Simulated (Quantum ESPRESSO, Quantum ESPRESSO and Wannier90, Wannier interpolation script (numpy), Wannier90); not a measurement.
# Turning the moments of 2H MoClBr monolayer

Aim: see how the Hall vector of 2H MoClBr monolayer follows the direction of the moments.

Calculated with Quantum ESPRESSO and Wannier90; PBE with U = 1 eV on Mo, plane waves, spinors with spin–orbit coupling; Wannier interpolation.

## 1. The structure

The cell holds 3 atoms: 1 Mo, 1 Cl and 1 Br. Its edges and angles: a = 3.376 Å, b = 3.376 Å, c = 16.430 Å, α = 90.0°, β = 90.0°, γ = 120.0°. own sheet built from covalent radii, 13 A of vacuum; start for a relaxation. Vacuum lies along c.

 

## 2. Coarse relaxation

The built sheet is only a guess, so atoms and in-plane cell are relaxed first, cheaply: no spin–orbit coupling and a coarse mesh. The height of the cell is held.

Input file relax.in:

```
&control
  calculation = 'vc-relax', prefix = 'w', outdir = './tmp', pseudo_dir = './pseudo', forc_conv_thr = 2e-03, etot_conv_thr = 1e-5, nstep = 45
/
&system
  ibrav = 0, nat = 3, ntyp = 3
  ecutwfc = 72
  occupations = 'smearing', smearing = 'fd', degauss = 0.003675
  nspin = 2
  starting_magnetization(1) = 0.214
/
&electrons
  conv_thr = 1e-09, mixing_beta = 0.4, electron_maxstep = 100
/
&ions
/
&cell
  cell_dofree = '2Dxy', press_conv_thr = 2.0
/
CELL_PARAMETERS angstrom
 3.3761000000 0.0000000000 0.0000000000
 -1.6880500000 2.9237880000 0.0000000000
 0.0000000000 0.0000000000 16.4300000000
ATOMIC_SPECIES
 Mo 1.0 Mo.upf
 Cl 1.0 Cl.upf
 Br 1.0 Br.upf
ATOMIC_POSITIONS crystal
 Mo 0.0000000000 0.0000000000 0.5054251300
 Cl 0.3333333300 0.6666666700 0.6015584600
 Br 0.3333333300 0.6666666700 0.3930164100
K_POINTS automatic
 6 6 1 0 0 0
HUBBARD ortho-atomic
 U Mo-4d 1.0
```

Command:

```sh
$ OMP_NUM_THREADS=1 mpirun -n 4 pw.x -nk 4 -in relax.in > relax.out
```

Output:

```text
[excerpt: banner, timings and solver notes left out]
Program PWSCF v.7.5 starts
     bravais-lattice index     =            0
     lattice parameter (alat)  =       6.3799  a.u.
     unit-cell volume          =    1094.4485 (a.u.)^3
     number of atoms/cell      =            3
     number of atomic types    =            3
     number of electrons       =        28.00
     number of Kohn-Sham states=           18
[...]
Called by h_psi:
                                        0.00s GPU  (    2471 calls)
     General routines
     Parallel routines
     Hubbard U routines
=------------------------------------------------------------------------------=
   JOB DONE.
=------------------------------------------------------------------------------=
=------------------------------------------------------------------------------=
   JOB DONE.
=------------------------------------------------------------------------------=
[key lines of the parts left out:]
!    total energy              =    -204.76264706 Ry
total magnetization       =     2.00 Bohr mag/cell
the Fermi energy is     1.4336 ev
convergence has been achieved in  18 iterations
```

Wall time 4.8 min (4 MPI ranks of Arm Neoverse V1, shared host).

Over 11 geometries the lattice constant goes from 3.376 to 3.475 Å and the thickness between the outer atoms from 3.43 to 3.34 Å; the total force ends at 0.012 eV/Å.

## 3. Relaxation

A finer mesh and a tighter force limit carry the relaxation on; a new start also renews the basis for the changed cell.

Input file relax.in:

```
&control
  calculation = 'vc-relax', prefix = 'w', outdir = './tmp', pseudo_dir = './pseudo', forc_conv_thr = 4e-04, etot_conv_thr = 1e-5, nstep = 45
/
&system
  ibrav = 0, nat = 3, ntyp = 3
  ecutwfc = 72
  occupations = 'smearing', smearing = 'fd', degauss = 0.003675
  nspin = 2
  starting_magnetization(1) = 0.214
/
&electrons
  conv_thr = 1e-09, mixing_beta = 0.4, electron_maxstep = 100
/
&ions
/
&cell
  cell_dofree = '2Dxy', press_conv_thr = 0.5
/
CELL_PARAMETERS angstrom
 3.4754245011 0.0000000000 0.0000000000
 -1.7377122505 3.0098059069 0.0000000000
 0.0000000000 0.0000000000 16.4300000000
ATOMIC_SPECIES
 Mo 1.0 Mo.upf
 Cl 1.0 Cl.upf
 Br 1.0 Br.upf
ATOMIC_POSITIONS crystal
 Mo -0.0000000000 -0.0000000000 0.5083709537
 Cl 0.3333333333 0.6666666667 0.5975058644
 Br 0.3333333333 0.6666666667 0.3941231819
K_POINTS automatic
 7 7 1 0 0 0
HUBBARD ortho-atomic
 U Mo-4d 1.0
```

Output:

```text
[excerpt: banner, timings and solver notes left out]
[banner, memory and clock lines left out]
     bravais-lattice index     =            0
     lattice parameter (alat)  =       6.5676  a.u.
     unit-cell volume          =    1159.7931 (a.u.)^3
     number of atoms/cell      =            3
     number of atomic types    =            3
     number of electrons       =        28.00
[...]
total   stress  (Ry/bohr**3)                   (kbar)     P=        0.08
   0.00000283  -0.00000000   0.00000000            0.42       -0.00        0.00
  -0.00000000   0.00000283   0.00000000           -0.00        0.42        0.00
   0.00000000   0.00000000  -0.00000398            0.00        0.00       -0.59
     XML data file, charge density, pseudopotentials, collected wavefunctions
                                        0.00s GPU  (    1032 calls)
     Hubbard U routines
     Hubbard U routines
[key lines of the parts left out:]
!    total energy              =    -204.76263412 Ry
total magnetization       =     2.00 Bohr mag/cell
the Fermi energy is     1.3798 ev
convergence has been achieved in  18 iterations
```

Run time: 2.1 min. Hardware: 4 MPI ranks; 8.3 min of CPU time.

Over 4 geometries the lattice constant goes from 3.475 to 3.477 Å and the thickness between the outer atoms from 3.34 to 3.34 Å; the total force ends at 0.012 eV/Å.

## 4. SCF on spinors, Quantum ESPRESSO

Without spin–orbit coupling the anomalous Hall conductivity of a collinear magnet vanishes, so the run uses two-component states. It also sets the energy scale for the windows of the Wannier step. With the coupling on, the direction of the moments lowers the symmetry and decides which components may be finite.

Starting order: parallel moments, majority spin along (0.00, 0.00, 1.00).

Input file scf.in:

```
&control
  calculation = 'scf', prefix = 'w', outdir = './tmp', pseudo_dir = './pseudo'
/
&system
  ibrav = 0, nat = 3, ntyp = 3
  ecutwfc = 68
  occupations = 'smearing', smearing = 'fd', degauss = 0.003675
  nbnd = 39
  noncolin = .true., lspinorb = .true.
  starting_magnetization(1) = 0.214, angle1(1) = 0.0000, angle2(1) = 0.0000
/
&electrons
  conv_thr = 1e-09, mixing_beta = 0.4, mixing_mode = 'plain', electron_maxstep = 100
/
CELL_PARAMETERS angstrom
 3.47732989 0.00000000 0.00000000
 -1.73866495 3.01145602 0.00000000
 0.00000000 0.00000000 16.43000000
ATOMIC_SPECIES
 Mo 1.0 Mo.upf
 Cl 1.0 Cl.upf
 Br 1.0 Br.upf
ATOMIC_POSITIONS crystal
 Mo -0.00000000 -0.00000000 0.50857224
 Cl 0.33333333 0.66666667 0.59744964
 Br 0.33333333 0.66666667 0.39397811
K_POINTS automatic
 7 7 1 0 0 0
HUBBARD ortho-atomic
 U Mo-4d 1.0
```

Command:

```sh
$ OMP_NUM_THREADS=1 mpirun -n 4 pw.x -nk 4 -in scf.in > scf.out
```

Output:

```text
[excerpt: banner, timings and solver notes left out]
[banner, memory and clock lines left out]
     bravais-lattice index     =            0
     lattice parameter (alat)  =       6.5712  a.u.
     unit-cell volume          =    1161.0651 (a.u.)^3
     number of atoms/cell      =            3
     number of atomic types    =            3
     number of electrons       =        28.00
[...]
Note: The following floating-point exceptions are signalling: IEEE_UNDERFLOW_FLAG
Note: The following floating-point exceptions are signalling: IEEE_UNDERFLOW_FLAG
Note: The following floating-point exceptions are signalling: IEEE_UNDERFLOW_FLAG
Note: The following floating-point exceptions are signalling: IEEE_UNDERFLOW_FLAG
Note: The following floating-point exceptions are signalling: IEEE_UNDERFLOW_FLAG
Note: The following floating-point exceptions are signalling: IEEE_UNDERFLOW_FLAG
[key lines of the parts left out:]
total magnetization       =     0.00    -0.00     1.99 Bohr mag/cell
!    total energy              =    -204.75471187 Ry
the Fermi energy is     1.3936 ev
convergence has been achieved in  17 iterations
```

Run time: 1.9 min. Hardware: 4 MPI ranks.

Numbers from this step:

* Fermi energy: 1.394 eV
* magnetization: 0, 0, 1.99 μB
* absolute magnetization: 2.06 μB

The run ends ferromagnetic, in the typed pattern.

## 5. States on the Wannier mesh

This interface needs every point of a uniform mesh, without symmetry, and many empty states for the outer window.

Input file nscf.in:

```
&control
  calculation = 'nscf', prefix = 'w', outdir = './tmp', pseudo_dir = './pseudo', verbosity = 'low'
/
&system
  ibrav = 0, nat = 3, ntyp = 3
  ecutwfc = 68
  occupations = 'smearing', smearing = 'fd', degauss = 0.003675
  nbnd = 102
  noncolin = .true., lspinorb = .true.
  starting_magnetization(1) = 0.214, angle1(1) = 0.0000, angle2(1) = 0.0000
  nosym = .true., noinv = .true.
/
&electrons
  conv_thr = 1e-09, mixing_beta = 0.4, mixing_mode = 'plain', electron_maxstep = 100, diago_full_acc = .true.
/
CELL_PARAMETERS angstrom
 3.47732989 0.00000000 0.00000000
 -1.73866495 3.01145602 0.00000000
 0.00000000 0.00000000 16.43000000
ATOMIC_SPECIES
 Mo 1.0 Mo.upf
 Cl 1.0 Cl.upf
 Br 1.0 Br.upf
ATOMIC_POSITIONS crystal
 Mo -0.00000000 -0.00000000 0.50857224
 Cl 0.33333333 0.66666667 0.59744964
 Br 0.33333333 0.66666667 0.39397811
K_POINTS crystal
25
 0.0000000000 0.0000000000 0.0000000000 0.04000000
 0.0000000000 0.2000000000 0.0000000000 0.04000000
 0.0000000000 0.4000000000 0.0000000000 0.04000000
 ... (the rest of the uniform mesh)
HUBBARD ortho-atomic
 U Mo-4d 1.0
```

Command:

```sh
$ OMP_NUM_THREADS=1 mpirun -n 4 pw.x -nk 4 -in nscf.in > nscf.out
```

Output:

```text
[excerpt: banner, timings and solver notes left out]
[banner, memory and clock lines left out]
     bravais-lattice index     =            0
     lattice parameter (alat)  =       6.5712  a.u.
     unit-cell volume          =    1161.0651 (a.u.)^3
     number of atoms/cell      =            3
     number of atomic types    =            3
     number of electrons       =        28.00
     number of Kohn-Sham states=          102
     kinetic-energy cutoff     =      68.0000  Ry
     charge density cutoff     =     272.0000  Ry
[...]
Hubbard U routines
Note: The following floating-point exceptions are signalling: IEEE_UNDERFLOW_FLAG
Note: The following floating-point exceptions are signalling: IEEE_UNDERFLOW_FLAG
Note: The following floating-point exceptions are signalling: IEEE_UNDERFLOW_FLAG
Note: The following floating-point exceptions are signalling: IEEE_UNDERFLOW_FLAG
Note: The following floating-point exceptions are signalling: IEEE_UNDERFLOW_FLAG
Note: The following floating-point exceptions are signalling: IEEE_UNDERFLOW_FLAG
Note: The following floating-point exceptions are signalling: IEEE_UNDERFLOW_FLAG
[key lines of the parts left out:]
the Fermi energy is     1.4027 ev
```

It took 9.4 min on 4 MPI ranks; 38 min of CPU time.

## 6. The interface to Wannier90

Overlaps between neighbouring points give spreads and the position operator; the spin matrices serve the spin current.

Input file pw2wan.in:

```
&inputpp
  outdir = './tmp', prefix = 'w', seedname = 'w'
  write_mmn = .true., write_amn = .true., write_spn = .true., spn_formatted = .true.
/
```

Command:

```sh
$ OMP_NUM_THREADS=1 mpirun -n 4 pw2wannier90.x -in pw2wan.in > pw2wannier90.out
```

Output:

```text
[excerpt: banner, timings and solver notes left out]
[banner, memory and clock lines left out]
     Reading nscf_save data
     ./tmp/w.save/
     IMPORTANT: XC functional enforced from input :
     Exchange-correlation= PBE
                           (   1   4   3   4   0   0   0)
     Any further DFT definition will be discarded
     Please, verify this is what you really want
     Reading collected, re-writing distributed wavefunctions
      Spin CASE ( non-collinear )
  Wannier mode is: standalone
  -----------------
  *** Reading nnkp
  -----------------
[...]
0.000000    0.000000    2.402937  2  1  1    1.000000
[... cut ...]
  *** Compute  A projections
  Number of local k points =       25
  AMN calculated
  ---------------
  *** Compute  M
  ---------------
  Number of local k points =       25
  MMN calculated
  ------------------
  *** Compute  Spin
  ------------------
  Number of local k points =       25
  SPIN calculated
  *** Orbital terms are not computed
  *** SHC terms are not computed
  ----------------
  *** Write bands
  ----------------
  *** Plot info is not printed
  *** Parity info is not printed
  ------------
  *** Stop pp
  ------------
     Internal routines:
     Internal routines:
```

Run time: 53 s. Hardware: 4 MPI ranks; 3.5 min of CPU time.

## 7. Wannier90

The subspace is chosen for smoothness across the zone with the frozen states kept; with no localisation steps the functions are the projections of the trial orbitals on that subspace.

Input file w.win:

```
num_wann = 28
num_bands = 94
exclude_bands = 1-8
dis_win_max = 20.62
dis_froz_max = 3.29
dis_num_iter = 40
dis_conv_tol = 1e-7
dis_mix_ratio = 0.8
num_iter = 0
conv_tol = 1e-6
conv_window = 4
num_print_cycles = 50
guiding_centres = true
spinors = true
spn_formatted = true
write_u_matrices = true
begin projections
f=-0.000000,-0.000000,0.508572:s;d
f=0.333333,0.666667,0.597450:s;p
f=0.333333,0.666667,0.393978:s;p
end projections
begin unit_cell_cart
ang
 3.47732989 0.00000000 0.00000000
 -1.73866495 3.01145602 0.00000000
 0.00000000 0.00000000 16.43000000
end unit_cell_cart
begin atoms_frac
Mo -0.00000000 -0.00000000 0.50857224
Cl 0.33333333 0.66666667 0.59744964
Br 0.33333333 0.66666667 0.39397811
end atoms_frac
mp_grid = 5 5 1
begin kpoints
 0.0000000000 0.0000000000 0.0000000000
 0.0000000000 0.2000000000 0.0000000000
 0.0000000000 0.4000000000 0.0000000000
 ... (the rest of the uniform mesh)
end kpoints
```

Command:

```sh
$ OMP_NUM_THREADS=1 mpirun -n 4 wannier90.x w > wannier90.out
```

Output:

```text
[excerpt: banners, tables of k-points and intermediate centres left out]
                                    SYSTEM
                                    ------
                              Lattice Vectors (Ang)
                    a_1     3.477330   0.000000   0.000000
                    a_2    -1.738665   3.011456   0.000000
                    a_3     0.000000   0.000000  16.430000
                   Unit Cell Volume:     172.05210  (Ang^3)
                        Reciprocal-Space Vectors (Ang^-1)
                    b_1     1.806899   1.043214  -0.000000
[...]
 All done: wannier90 exiting
```

Wannier90's subspace iteration was stopped at its cap, which is common practice; the check of the interpolation is the first test of the model.

Numbers from this step:

* gauge-invariant spread: 30.71 Å²
* diagonal spread: 0.1189 Å²
* off-diagonal spread: 9.776 Å²
* total spread: 40.60 Å²

Interpolated by postw90 (geninterp) along a path through the zone, the model misses the run's bands near the Fermi energy by 13 meV r.m.s. (62 meV at most).

## 8. Berry-phase sums

Now the model is summed over the zone. Several meshes show the convergence; the finer ones use the symmetry of the state to skip equivalent points.

A script takes Wannier90's subspace and gauge as they are, with no iterations of its own, and reads the exact spin matrices. Pairs of states closer than 0.02 eV are damped in the spin and orbital sums (the key broadening serves the optics alone). Meshes are rounded to multiples of the Wannier mesh, and the results are averaged over the point group, which imposes its zeros and equalities. The cell holds 16.4 Å along the normal, vacuum included. Logs give S/cm of that cell; tables and results give the sheet's conductance, and components with a current or field along the normal have no meaning. The axis is that of the majority spin, which the programs print as a positive magnetization.

Input file berry.in:

```
seed = w
model = wannier90
reduce_mesh = true
fermi_energy = 1.40037
temperature = 300
threads = 4
moments = -0.000 0.000 1.437  0.000 -0.000 0.006  0.000 -0.000 0.110
meshes = 55 55 1  115 115 1  175 175 1
outer_window = -16.98 20.62
frozen_window = -16.98 3.29
broadening = 0.05
plane = -0.5 -0.5 -0.0  1 0 0  0 1 0
plane_points = 61
filled_bands = 20
```

Command:

```sh
$ python berry.py berry.in
```

Output:

```text
Wannier interpolation of Berry-phase quantities

 bands 94, functions 28, k-points 25 (5 5 1), neighbours 8
 states in the outer window: 76 to 93; frozen: 25 to 27
 subspace: Omega_I = 30.7097 A^2 [...]; least singular value of the projections 2.10e-01; [...]; share on the trial orbitals 0.9459
 total spread 40.6046 A^2
   n      centre (A)                     spread (A^2)
   1    0.0000    0.0000    7.5384     2.7666
   2    0.0000    0.0000    7.3908     2.4395
   3    0.0000    0.0000    8.3629     1.3435
   4    0.0000    0.0000    8.3605     1.5708
   5    0.0000    0.0040    8.3431     1.3726
   6    0.0000   -0.0002    8.3426     1.5228
[...]
sums are averaged over 6 operations of the point group (3 with time reversal)
 model ready after 1 s

 anomalous Hall conductivity at the Fermi level (S/cm)
   mesh            T = 0: yz          zx          xy    |  T: yz          zx          xy       seconds   points summed
   55   55    1          0.0         0.0        -7.4  |         0.0         0.0       -11.1       1.4      3025
  115  115    1          0.0         0.0        -7.3  |         0.0         0.0       -11.1       1.1      2500
  175  175    1          0.0         0.0        -7.2  |         0.0         0.0       -11.1       2.4      5550
 mesh 55 55 1: spin Hall z:xy x:yz y:zx       2.8      -1.5       0.2; orbital     139.6     -83.2      60.1; Nernst   0.000   0.000   0.105
 mesh 115 115 1: spin Hall z:xy x:yz y:zx       2.8      -1.5       0.2; orbital     139.6     -83.2      60.1; Nernst   0.000   0.000   0.103
 mesh 175 175 1: spin Hall z:xy x:yz y:zx       2.8      -1.5       0.2; orbital     139.6     -83.2      60.1; Nernst   0.000   0.000   0.104
 largest part removed by the averaging on the shifted mesh 55 55 1 (noise of model and mesh): ahc 0, shc 0, ohc 0

 at the Fermi level, T = 300 K: states below 19.992, density of states 0.273 /eV a cell
 anomalous Nernst conductivity yz zx xy (A/(m K)):     0.000     0.000     0.104
 plasma energies xx yy zz (eV):    0.295    0.295    0.000
 spin moment of the model (muB):    0.000    0.000    1.987
 orbital moment about the atoms (muB):   0.0000   0.0000  -0.0529
 spin Hall conductivity ((hbar/e) S/cm); rows current, columns field
   x        -5.1        0.0        0.0
             0.0        5.1       -1.5
             0.0       -0.2        0.0
   y         0.0        5.1        1.5
             5.1        0.0        0.0
             0.2        0.0        0.0
   z         0.0        2.8        0.0
            -2.8        0.0        0.0
             0.0        0.0        0.0
 orbital (atom-centred) Hall conductivity ((hbar/e) S/cm); rows current, columns field
   x       -70.6        0.0        0.0
             0.0       70.6      -83.2
             0.0      -60.1        0.0
   y         0.0       70.6       83.2
            70.6        0.0        0.0
            60.1        0.0        0.0
   z         0.0      139.6        0.0
          -139.6        0.0        0.0
             0.0        0.0        0.0
 Berry curvature dipole D_ab:   0.0000   0.0001   0.0000  -0.0001   0.0000   0.0000   0.0000   0.0000   0.0000

[...]
curvature map on 61 x 61 points: largest |Omega| x y z (A^2)        0.9        0.8       19.1

 hybrid Wannier centres of the lowest 20 bands of the model
   normal  place   least direct gap (eV)   Chern number
   b3      0.0          0.502                  0

 done after 9 s
```

It took 9.1 s on 4 threads; peak memory 0.19 GiB; 23 s of CPU time.

The coarse mesh showed a gap, so the Fermi energy was left as typed; on the dense mesh the bands cross it and the electron count is off, so these sums are not taken as properties.

Read from the output:

```
least singular value of the projections            : 0.2098
miss along the path near the Fermi energy, r.m.s.  : 0.0133 eV
miss along the path near the Fermi energy, largest : 0.0624 eV
```

[end of part 1 of 2]

[Logs and program files are shortened in this print: banners, set-up blocks, solver, clock and traceback lines can be left out without a mark of their own.]

[Logs are printed without paths, hosts, clocks, repeated set-up lines and the standing remarks that a program may print on its own settings, such as how far it seeks lower states.]

[Hosts, paths, dates, database ids (printed as entryN), source tags and the programs' standing remarks are cut or masked in the printed files.]

[Where a cell is said to come from a database of computed structures, the database is the Materials Project.]

[Lattice constants of own cells that a recipe calls measured were typed without a cited source.]
